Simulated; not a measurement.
## What other settings do to the phonons of SnSe2 monolayer (1T)

Wanted: the effect of changed and faulty phonon settings on SnSe2 monolayer (1T).

Program: an electronic-structure code. Level of theory: DFT PBEsol, scalar-relativistic, plane waves, PAW; PAW set soft_1. Results are calculated unless marked as measured.

## 1. Set-up

The cell holds 3 atoms: 1 Sn and 2 Se. Its edges and angles: a = 3.802 Å, b = 3.802 Å, c = 29.927 Å, α = 90.0°, β = 90.0°, γ = 120.0°. It derives from SnSe2. Vacuum lies along c.

## 2. Modes at Γ

The cell comes from relaxations at this level that are not shown. The zone centre comes first: it holds the modes that light can see, as far as symmetry allows. The response to a homogeneous field gives the Born charges and the dielectric tensor, and its change with displacement the Raman tensors.

input.yaml reads:

```yaml
crystal:
  lattice:
    - [3.8021163291, 0.0, 0.0]
    - [-1.9010581645, 3.2927293291, 0.0]
    - [0.0, 0.0, 29.9272]
  atoms:
    - { symbol: Sn, position: [0.0, 0.0, 0.3341441899] }
    - { symbol: Se, position: [0.3333333333, 0.6666666667, 0.3871613955] }
    - { symbol: Se, position: [0.6666666667, 0.3333333333, 0.2811269843] }
  periodic: [true, true, false]
kpoints:
  mp_grid: { grid: [9, 9, 1] }
hamiltonian:
  xc: pbesol
  pseudopotentials: { kind: paw, paw: { folder: soft_1 }, xc_functional: pbe }
scf:
  occupations: { method: fixed }
output:
  eigenvalues: true
phonons:
  method: dfpt
  dielectric: true
  raman: true
```

Run with:

```bash
dft run input.yaml --threads 8 --pin off --max-ram 16384MiB --backend cpu --events-out ev --progress --plain --runs-dir out
```

Numbers of over 12 decimals in the logs are rounded to 6 here.

What it wrote:

```text
Warning: phonons.dielectric: true without phonons.rigid_motions: the static dielectric tensor ε⁰ will be withheld (ε∞, Z* and the rows of modes are given); for a crystal or a slab, whose only rigid motions are the translations, set phonons.rigid_motions: translations
Warning: crystal.symmetry: narrowed to the stabiliser of the run's FFT grids — unitary ops 12 → 6. A phonons.method: dfpt run fills in the rows of the dynamical matrix that it does not solve by its symmetry operations, which is exact only for operations that map its FFT grids onto themselves: filled in by any other, the frequencies could depend on the order in which like atoms are typed, or, by more than the grids' own error, on where the crystal sits among the grids' points. Excluded: 6 operations. The run can therefore solve more perturbations, solve them on more k-points, or both, and cost more. [rest of the remark cut]
Engine: dft, aarch64-unknown-linux-gnu
Pseudopotentials: kind: paw
Pseudopotential: Sn, paw, valence charge 14, recommended cutoff 420 eV (normal), soft_1/Sn.paw
Pseudopotential: Se, paw, valence charge 16, recommended cutoff 420 eV (normal), soft_1/Se.paw
Functional definition: PBEsol
  exchange = pbesol_x
  correlation = pbesol_c
Crystal: 3 atoms, lattice volume = 374.669 Å³
Basis set: ecut = 420 eV, 7301 PW (Γ), exchange–correlation on 54×54×432 points (8 copies of the dense FFT grid, shifted against one another)
Bands: 28, of which v1, the nominal top of the filled ones, is band 23 counted from 1 (22 counted from 0)
Symmetry: 12 space group operations
k-points: 25 of 81 (irreducible under 2 space group operations, time reversal used)
Non-local potential: Sn, projectors of the file, l = 0: 2, l = 1: 2, l = 2: 2, l = 3: 1
Non-local potential: Se, projectors of the file, l = 0: 2, l = 1: 2, l = 2: 3, l = 3: 1
PAW form: soft (Blöchl's): semilocal exchange-correlation on the pseudo side does not see the compensation charge
PAW frozen core: Sn, regenerated for the run's functional, and the local potential with it (the file was generated under x = pbe(κ = 0.804, μ = 0.219515), c = pbe(β = 0.066725))
PAW frozen core: Se, regenerated for the run's functional, and the local potential with it (the file was generated under x = pbe(κ = 0.804, μ = 0.219515), c = pbe(β = 0.066725))
PAW one-centre angular grid: Sn, 590 points (default); XC on 64 Gauss nodes
PAW one-centre angular grid: Se, 590 points (default); XC on 64 Gauss nodes
Initial density: superposition of atomic densities (neutral atoms: chi_scale 0, normalization atom)
Initial wavefunctions: pseudopotential atomic-orbital guess
Functional: x = pbesol(κ = 0.804, μ = 0.123457), c = pbesol(β = 0.046)
iter 1 solved again at ethr=2.04e-3 eV; its pass at ethr=3.10e-3 eV (dr2=9.37e-1 eV) is discarded
SCF iter   1: F=—  HF=-16799.537015 eV  |F-HF|=—  |Δ(HF+E_count)|=         —  Δρ=1.33e-2  dr2=9.37e-1  ethr=2.04e-3  ⟨swp⟩=1.6  Hψ=4001  notcnv=0  defer=65
preconditioner: auto → Resta (q_TF=auto, 1.923 Å⁻¹)  ε∞=1.4  [insulator: Δε(μ)=1.121 eV  Ē_g=15.825 eV  n_scr=36 (ndim 8)  ℏωp=9.8 eV  f_vac=0.766  ε∞_Penn≈1.4  vacuum switching on, ρ_ref=1.8e-2 e/Å³]
SCF iter   2: F=—  HF=-16799.272626 eV  |F-HF|=—  |Δ(HF+E_count)|=   2.64e-1  Δρ=5.67e-3  dr2=1.30e-1  ethr=2.04e-3  ⟨swp⟩=4.5  Hψ=1273  notcnv=0  defer=74
SCF iter   3: F=—  HF=-16799.253964 eV  |F-HF|=—  |Δ(HF+E_count)|=   1.87e-2  Δρ=2.86e-3  dr2=3.26e-2  ethr=2.82e-4  ⟨swp⟩=3.8  Hψ=1319  notcnv=0  defer=74
SCF iter   4: F=—  HF=-16799.249224 eV  |F-HF|=—  |Δ(HF+E_count)|=   4.74e-3  Δρ=8.35e-4  dr2=2.30e-3  ethr=7.08e-5  ⟨swp⟩=3.6  Hψ=1058  notcnv=0  defer=74
SCF iter   5: F=—  HF=-16799.249150 eV  |F-HF|=—  |Δ(HF+E_count)|=   7.49e-5  Δρ=1.38e-4  dr2=3.96e-5  ethr=5.01e-6  ⟨swp⟩=3.2  Hψ=1145  notcnv=0  defer=74
SCF iter   6: F=—  HF=-16799.249163 eV  |F-HF|=—  |Δ(HF+E_count)|=   1.39e-5  Δρ=3.97e-5  dr2=4.53e-6  ethr=8.60e-8  ⟨swp⟩=3.1  Hψ=1469  notcnv=0  defer=74
SCF iter   7: F=—  HF=-16799.249206 eV  |F-HF|=—  |Δ(HF+E_count)|=   4.28e-5  Δρ=1.07e-5  dr2=2.24e-7  ethr=9.84e-9  ⟨swp⟩=3.3  Hψ=1225  notcnv=0  defer=73
SCF iter   8: F=—  HF=-16799.249206 eV  |F-HF|=—  |Δ(HF+E_count)|=   1.04e-7  Δρ=1.42e-6  dr2=7.86e-9  ethr=4.87e-10  ⟨swp⟩=3.2  Hψ=1392  notcnv=0  defer=73
SCF iter   9: F=—  HF=-16799.249206 eV  |F-HF|=—  |Δ(HF+E_count)|=   3.89e-9  Δρ=3.04e-7  dr2=2.89e-10  ethr=1.71e-11  ⟨swp⟩=3.0  Hψ=1431  notcnv=0  defer=73
SCF iter  10: F=-16799.249206 eV  HF=-16799.249206 eV  |F-HF|=4.73e-11  |Δ(HF+E_count)|=  1.75e-10  Δρ=7.63e-8  dr2=2.73e-11  ethr=1.00e-12  ⟨swp⟩=28.3  Hψ=7124  notcnv=0
SCF 1 converged in 10 iterations: F = -16799.249206 eV  dr2 = 2.73e-11
  greatest PAW one-centre occupation: 1.000 electrons in one spin orbital (limit 2), on the Se atom at site 2 (counted from 0), in its partial waves of l = 2
NSCF: frozen V_eff on 2 k-points
DFPT response loops at Γ: preconditioner auto → none (the input reference at scf.mixing.eps_inf says where Resta's filter doesn't serve); β = 0.50; Broyden in place of MSR1
── the response to a field inside a basis, on 16×16×2 k-points: an SCF that follows is theirs, and a resumed run solves both again ──
Bands: 24, of which v1, the nominal top of the filled ones, is band 23 counted from 1 (22 counted from 0)
k-points: 136
Initial density: handed on by an earlier stage of this run
Initial wavefunctions: pseudopotential atomic-orbital guess (no wavefunctions were taken with the density)
Eigensolver: Dense (136 Hₖ)
SCF iter   1: F=—  HF=-16799.232907 eV  |F-HF|=—  |Δ(HF+E_count)|=         —  Δρ=9.29e-5  dr2=9.47e-6  ethr=1.00e-1
preconditioner: auto → Resta (q_TF=auto, 1.923 Å⁻¹)  ε∞=2.3  [insulator: Δε(μ)=0.772 eV  Ē_g=6.785 eV  n_scr=36 (ndim 8)  ℏωp=7.7 eV  f_vac=0.771  ε∞_Penn≈2.3  vacuum switching on, ρ_ref=3.3e-3 e/Å³]
SCF iter   2: F=—  HF=-16799.232910 eV  |F-HF|=—  |Δ(HF+E_count)|=   2.91e-6  Δρ=4.82e-5  dr2=2.60e-6  ethr=2.06e-8
SCF iter   3: F=—  HF=-16799.232911 eV  |F-HF|=—  |Δ(HF+E_count)|=   1.40e-6  Δρ=6.14e-6  dr2=3.09e-7  ethr=5.66e-9
SCF iter   4: F=—  HF=-16799.232911 eV  |F-HF|=—  |Δ(HF+E_count)|=   3.30e-8  Δρ=1.46e-6  dr2=8.43e-9  ethr=6.71e-10
SCF iter   5: F=—  HF=-16799.232911 eV  |F-HF|=—  |Δ(HF+E_count)|=   3.46e-8  Δρ=4.45e-7  dr2=1.02e-9  ethr=1.83e-11
SCF iter   6: F=-16799.232911 eV  HF=-16799.232911 eV  |F-HF|=8.37e-11  |Δ(HF+E_count)|=   2.39e-9  Δρ=6.53e-8  dr2=1.95e-11  ethr=2.22e-12
SCF 1 converged in 6 iterations: F = -16799.232911 eV  dr2 = 1.95e-11
DFPT response loops at Γ: mixed as the last ones told, above
DFPT response loops at Γ: mixed as the last ones told, above
SCF converged after 10 iterations
Free energy (F): -16799.249206 eV
Harris-Foulkes:  -16799.249206 eV  (|F-HF|=4.73e-11)
Internal energy: -16799.249206 eV  (E = F + TS)
E sigma→0 (E₀):  -16799.249206 eV
Fermi energy:    -5.980527 eV
--- Per-component energies (eV) ---
  E_band       = -1501.575131
  E_kinetic    = 390.292831
  E_local      = -96011.803067  (includes V_loc(G=0)·N_el)
  E_nonlocal   = -558.414862
  E_hartree    = 47821.906391
  E_xc         = -292.955049
  E_vxc        = -259.995026  (∫ρ·V_xc dr)
  E_paw        = -8470.767674  (= ΣΔE_a)
  E_vpaw       = -705.467400  (= ΣTr[D̂ρ^β])
  E_aug_tail   = -0.000484  (compensation charges beyond the density's cutoff)
  E_ewald      = 40320.190965
  E_core_change = 2.301743  (= ΣΔE_core)
  E_smearing   = -0.000000  (= −TS)
  E_closure    = 0.000000  (closes the sum)
  Σ components = -16799.249206   (vs F -16799.249206, Δ=0.00e0)
--- Band table (eV; the first three rows and the last of 25) ---
  k-point 0: bands = [... 19 lower, -6.4655, -6.4655, -6.0596, -6.0596, -4.3548, -2.9473, -1.3741, -1.3741, ... 1 higher]
  k-point 1: bands = [... 19 lower, -7.1337, -6.8477, -6.6929, -5.9805, -3.7873, -2.3040, -1.5030 (-1.5030°), -1.0856, ... 1 higher]
  k-point 2: bands = [... 19 lower, -7.7583, -7.4534, -6.9297, -6.0548, -3.9514, -1.9812, -0.5952 (-0.5953°), -0.5417, ... 1 higher]
  k-point 24: bands = [... 19 lower, -9.2572, -8.1714, -7.2878, -6.4864, -3.9476, -1.2952, -0.4774, 0.0272, ... 1 higher]
  ° read free of the cell's end (the report's vacuum.weakly_bound_levels)
--- Phonons (Γ-DFPT): 6 representative perturbations + reference, on 25 of 81 k-points (Σ response iterations 24) ---
  ASR residual: 7.372e-5 → 0.000e0 eV/Å²; symmetrization residual: 6.527e-5 eV/Å²
  The last average, over the group as it would stand without the narrowing to the FFT grids, took up to 6.433e-6 eV/Å² of the zone centre's force constants
  ASR residual per site (eV/Å²): 7.37e-5 3.28e-5 1.91e-5
  Γ frequencies (cm⁻¹): 0.00 0.00 0.00 108.72 108.72 146.83 146.83 184.28 257.99
  ε∞ (high-frequency dielectric tensor):
        3.101848     0.000000     0.000000
        0.000000     3.101848     0.000000
        0.000000     0.000000     1.176613
  α∞ (the layer's polarisability for a field applied outside it; Å, Gaussian; ε∞ is over the cell's 29.927 Å):
        5.005617     0.000000     0.000000
        0.000000     5.005617     0.000000
        0.000000     0.000000     0.420608
  ε⁰ (static dielectric tensor): not given — the deck does not say what the cell's rigid motions are, and on a molecule in a box or a wire the rigid rotations would enter the sum over the modes at Γ. For a crystal or a slab, whose only rigid motions are the translations, set phonons.rigid_motions: translations.
  Born effective charges Z* (e; rows j = field, columns β = displacement):
    site 0:
         4.91537    0.00000    0.00000
         0.00000    4.91537    0.00000
         0.00000    0.00000    0.28460
    site 1:
        -2.45769   -0.00000   -0.00000
        -0.00000   -2.45769   -0.00000
        -0.00000   -0.00000   -0.14230
    site 2:
        -2.45769   -0.00000   -0.00000
        -0.00000   -2.45769   -0.00000
        -0.00000   -0.00000   -0.14230
  Z* charge neutrality: 3.537e-3 e pre-enforcement
  solved inside a basis spanned on kpoints, on 16×16×2 k-points transformed towards the longest dipole: ε∞ is read to err by 1.5e-2, Z* by 6.0e-2 e (field_mesh: kpoints solves on kpoints); Z* is corrected for what the basis lacks
  Raman tensors (in the event stream and the table raman_tensors.tsv): an entry may err by 7.8e-1 Å², one of the second-order susceptibility by 1.2e-19 pm/V (basis, points and sum rule); their sum over the sites missed zero by 7.105e-15 Å² ahead of its enforcement
  optical modes at Γ without the LO–TO term, one row a degenerate level:
      ω (cm⁻¹)  modes    IR ((D/Å)²/amu)  static Raman (Å⁴/amu)  depolarisation
        108.72      2             0.0000                66.1319           0.750
        146.83      2            16.4495                 0.0000               —
        184.28      1             0.0000              1003.4970           0.117
        257.99      1             0.0276                 0.0000               —
```

Wall time 8.9 min (8 threads of Arm Neoverse V2, shared host); peak memory 4 GiB.

This step gave:

```yaml
gap_on_the_k_mesh: 0.7997 eV
sum_rule_residual_before_enforcement: 7.37e-5 eV/Å²
miss_of_the_charge_sum_rule: 0.003537 e
estimated_error_of_the_dielectric_tensor: 0.01499
estimated_error_of_the_born_charges: 0.06036 e
point_group: -3m
area_per_atom: 4.173 Å²
highest_optical_mode_at_the_zone_centre_no_lo_to_term: 258.0 cm⁻¹
lowest_optical_zone_centre_mode: 108.7 cm⁻¹
largest_born_charge_third_of_the_trace: 3.372 e
```

Without the LO-TO term. Patterns of degenerate modes are one choice out of their space. Modes at Γ, with each element's share of the kinetic energy:

| mode | frequency (cm⁻¹) | symmetry | Sn % | Se % |
| --- | --- | --- | --- | --- |
| 1 | 0.0 | acoustic | 43 | 57 |
| 2 | 0.0 | acoustic | 43 | 57 |
| 3 | 0.0 | acoustic | 43 | 57 |
| 4 | 108.7 | Eg | 0 | 100 |
| 5 | 108.7 | Eg | 0 | 100 |
| 6 | 146.8 | Eu | 57 | 43 |
| 7 | 146.8 | Eu | 57 | 43 |
| 8 | 184.3 | A1g | 0 | 100 |
| 9 | 258.0 | A2u | 57 | 43 |

Displacements in mode 4 (108.7 cm⁻¹), the largest set to 1:
```
Sn1  0.00  0.00  0.00
Se2 -0.28  1.00  0.00
Se3  0.28 -1.00  0.00
```

Displacements in mode 9 (258.0 cm⁻¹), the largest set to 1:
```
Sn1  0.00  0.00  1.00
Se2  0.00  0.00 -0.75
Se3  0.00  0.00 -0.75
```

Before it was imposed, the acoustic sum rule was missed by 7.4e-5 eV/Å² and the charge sum rule by 0.0035 e. Small misses are needed for a sound result but don't prove that mesh and cutoff are converged. The lowest optical mode is real, 109 cm⁻¹.

## 3. Phonons on a q mesh

Stability and thermal properties need the whole zone. Linear response on a 3×3×1 q mesh gives force constants as far as a supercell of that size would, and the tensors from the zone-centre run are typed in so that the long-range dipole term is interpolated apart.

input.yaml, the sections that differ from step 2:

```yaml
phonons:
  method: dfpt
  qmesh: [3, 3, 1]
  temperatures: { t_max: 1000, t_step: 50 }
  qpath:
    path:
      - [0.0, 0.0, 0.0]
      - [0.5, 0.0, 0.0]
      - [0.33333333, 0.33333333, 0.0]
      - [0.0, 0.0, 0.0]
    npoints: 10
  isolated: true
  non_analytic_term:
    high_frequency_dielectric_tensor: [[3.1018, 0.0, 0.0], [0.0, 3.1018, 0.0], [0.0, 0.0, 1.1766]]
    born_effective_charges:
      - { species: Sn, tensor: [[4.9154, 0.0, 0.0], [0.0, 4.9154, 0.0], [0.0, 0.0, 0.2846]] }
      - { species: Se, tensor: [[-2.4577, 0.0, 0.0], [0.0, -2.4577, 0.0], [0.0, 0.0, -0.1423]] }
      - { species: Se, tensor: [[-2.4577, 0.0, 0.0], [0.0, -2.4577, 0.0], [0.0, 0.0, -0.1423]] }
    source: "zone-centre run at this cell"
# crystal, kpoints, hamiltonian, scf, output: as in step 2
```

What it wrote:

```text
Warning: phonons: the dynamical matrix that this run interpolates holds no multipole term above the dipole-dipole one, and a site of this crystal is no centre of inversion, so its interpolated transverse optical and acoustic branches and sound speeds can stay off near Gamma, and the density of states and the thermodynamics with them. What a run solves at a wave vector of phonons.qpoints, Gamma apart, where the deck admits one, is free of this, and under fd what a larger phonons.supercell samples
[...]
Crystal: 3 atoms, lattice volume = 374.669 Å³
Basis set: ecut = 420 eV, 7301 PW (Γ), exchange–correlation on 54×54×432 points (8 copies of the dense FFT grid, shifted against one another)
Bands: 28, of which v1, the nominal top of the filled ones, is band 23 counted from 1 (22 counted from 0)
Symmetry: 12 space group operations
k-points: 12 of 81 (irreducible under 6 space group operations, time reversal used)
[...]
SCF iter  11: F=-16799.249206 eV  HF=-16799.249206 eV  |F-HF|=5.46e-11  |Δ(HF+E_count)|=  3.64e-11  Δρ=1.17e-8  dr2=4.56e-13  ethr=1.00e-12  ⟨swp⟩=26.0  Hψ=2910  notcnv=0
SCF 1 converged in 11 iterations: F = -16799.249206 eV  dr2 = 4.56e-13
[...]
NSCF: frozen V_eff on 12 k-points
[...]
DFPT response loops at q = (0, 0, 0) (fractional): preconditioner auto → none (the input reference at scf.mixing.eps_inf says where Resta's filter doesn't serve); β = 0.50; Broyden in place of MSR1
[...]
SCF converged after 11 iterations
Free energy (F): -16799.249206 eV
[...]
Internal energy: -16799.249206 eV  (E = F + TS)
E sigma→0 (E₀):  -16799.249206 eV
Fermi energy:    -5.980527 eV
[...]
--- Band table (eV; the first three rows and the last of 12) ---
  k-point 0: bands = [... 19 lower, -6.4655, -6.4655, -6.0596, -6.0596, -4.3548, -2.9473, -1.3741, -1.3741, ... 1 higher]
  k-point 1: bands = [... 19 lower, -7.1337, -6.8477, -6.6929, -5.9805, -3.7873, -2.3040, -1.5030 (-1.5030°), -1.0856, ... 1 higher]
  k-point 2: bands = [... 19 lower, -7.7583, -7.4534, -6.9297, -6.0548, -3.9514, -1.9812, -0.5952 (-0.5953°), -0.5417, ... 1 higher]
  k-point 11: bands = [... 19 lower, -9.7569, -9.3784, -6.9000, -6.9000, -4.1653, -0.7582, -0.7582, 0.6591, ... 1 higher]
  ° read free of the cell's end (the report's vacuum.weakly_bound_levels)
--- Phonons (Γ-DFPT): 6 representative perturbations + reference (Σ response iterations 21) ---
  ASR residual: 2.773e-5 → 0.000e0 eV/Å²; symmetrization residual: 3.194e-5 eV/Å²
[...]
ASR residual per site (eV/Å²): 2.77e-5 1.32e-5 1.74e-5
  Γ frequencies (cm⁻¹): 0.00 0.00 0.00 108.72 108.72 146.83 146.83 184.28 257.99
--- Phonons (arbitrary-q DFPT): 3 irreducible q on the 3×3×1 mesh ---
  q = [0.0000, 0.0000, 0.0000] (star 1, of the zone-centre solve; hermiticity 3.85e-6, symmetrization 7.50e-11, taken by the last average 2.41e-7): -0.00 0.00 0.00 108.72 108.72 146.83 146.83 184.28 257.99
  q = [0.0000, 0.3333, 0.0000] (star 6, 9 solved perturbations on 45 of 81 k-point pairs; hermiticity 2.93e-6, symmetrization 4.50e-10, taken by the last average 7.44e-7): 41.57 61.78 103.23 110.54 151.80 158.20 166.76 180.33 220.14
  q = [0.3333, 0.3333, 0.0000] (star 2, 6 solved perturbations in 192 linear systems a pass and spin channel, the states on 45 of 81 k-point pairs; hermiticity 4.95e-6, symmetrization 8.68e-7, taken by the last average 5.53e-7): 55.18 111.73 111.73 139.82 139.82 155.03 155.95 192.73 192.73
  sum rule: each row above includes the acoustic sum rule's correction from the zone centre's row sums; it moved no ω² by more than (0.25 cm⁻¹)²
  mesh force constants: q→R imaginary residual 0.00e0; ASR residual 2.773e-5 → 0.000e0 eV/Å²; symmetrization residual 1.776e-15 eV/Å²
  interpolated dispersion: 31 rows × 9 modes
  density of states and harmonic sums: on the 21×21×1 q-mesh, interpolated from the force constants of a 3×3×1 supercell (with the dipole–dipole term of supplied tensors)
  largest difference from the sums on the solved wave vectors: F 4.72e-2 eV, S 6.13e-5 and C_V 1.40e-5 eV/K
  zero-point energy: 0.073874 eV/cell   skipped modes (ω ≤ 0): 12, of them read as no rigid motion or as one in doubt: 9 (1.633e-1 modes/cell left out, lowest -16.63 cm⁻¹)   left out of the sums: 1.89e-2 of the cell's modes: C_V's classical limit lies that fraction below 3 k_B per atom; for a crystal, a wire or a layer, F and S can be off by more, and a phonons.interpolated_qmesh denser along its periods is the remedy for the sampling
```

Elapsed: 94 s, on 8 threads; peak memory 2 GiB; 12 min of CPU time.

Numbers from this step:

| Property | Result |
| --- | --- |
| sum-rule residual before enforcement | 2.77e-5 eV/Å² |
| lowest frequency on the path | -16.55 cm⁻¹ |
| highest frequency on the path or at a solved wavevector | 258 cm⁻¹ |
| lowest mode on the q mesh (acoustic modes at Γ apart) | 41.57 cm⁻¹ |

Frequencies (cm⁻¹) solved at each irreducible wavevector; negative means imaginary. Frequencies by wavevector, by row:

| q in reciprocal lattice units | star | mode 1 | mode 2 | mode 3 | mode 4 | mode 5 | mode 6 | mode 7 | mode 8 | mode 9 |
| --- | --- | --- | --- | --- | --- | --- | --- | --- | --- | --- |
| 0 0 0 | 1 | 0 | 0 | 0 | 108.7 | 108.7 | 146.8 | 146.8 | 184.3 | 258 |
| 0 0.3333 0 | 6 | 41.6 | 61.8 | 103.2 | 110.5 | 151.8 | 158.2 | 166.8 | 180.3 | 220.1 |
| 0.3333 0.3333 0 | 2 | 55.2 | 111.7 | 111.7 | 139.8 | 139.8 | 155 | 155.9 | 192.7 | 192.7 |

Symmetry leaves 3 wavevectors to solve. The lowest mode among them, the acoustic zeros apart, lies at q = (0, 0.333, 0) and is real, 41.6 cm⁻¹. Between them the interpolated path dips to 17i cm⁻¹.

## 4. Test: Raman on, field off

The change under test: Raman on, field off. Against the base run the input also has no q mesh and a cap on SCF iterations.

This step: DFT PBEsol, scalar-relativistic, plane waves, PAW.

input.yaml, the sections that differ from step 3:

```yaml
scf:
  occupations: { method: fixed }
  max_iter: 80
phonons:
  method: dfpt
  dielectric: false
  raman: true
# crystal, kpoints, hamiltonian, output: as in step 3
```

What it wrote:

```text
Error: invalid value for `phonons.raman`: set without dielectric: true under method: dfpt — Raman tensors are formed of the response to a field; remove raman, or set dielectric: true
```

The job ended after 0.02 s (8 threads; peak memory 0.032 GiB).

The input was rejected at the start.

The program's message: “Error: invalid value for `phonons.raman`: set without dielectric: true under method: dfpt — Raman tensors are formed of the response to a field; remove raman, or set dielectric: true”

The fault put into the input: Raman tensors without the field response.

(Part 1 of 2 ends here.)

[Logs are printed without paths, hosts, clocks, repeated set-up lines and the standing remarks that a program may print on its own settings, such as how far it seeks lower states.]

[Hosts, paths, dates, database ids (printed as entryN), source tags and the programs' standing remarks are cut or masked in the printed files.]
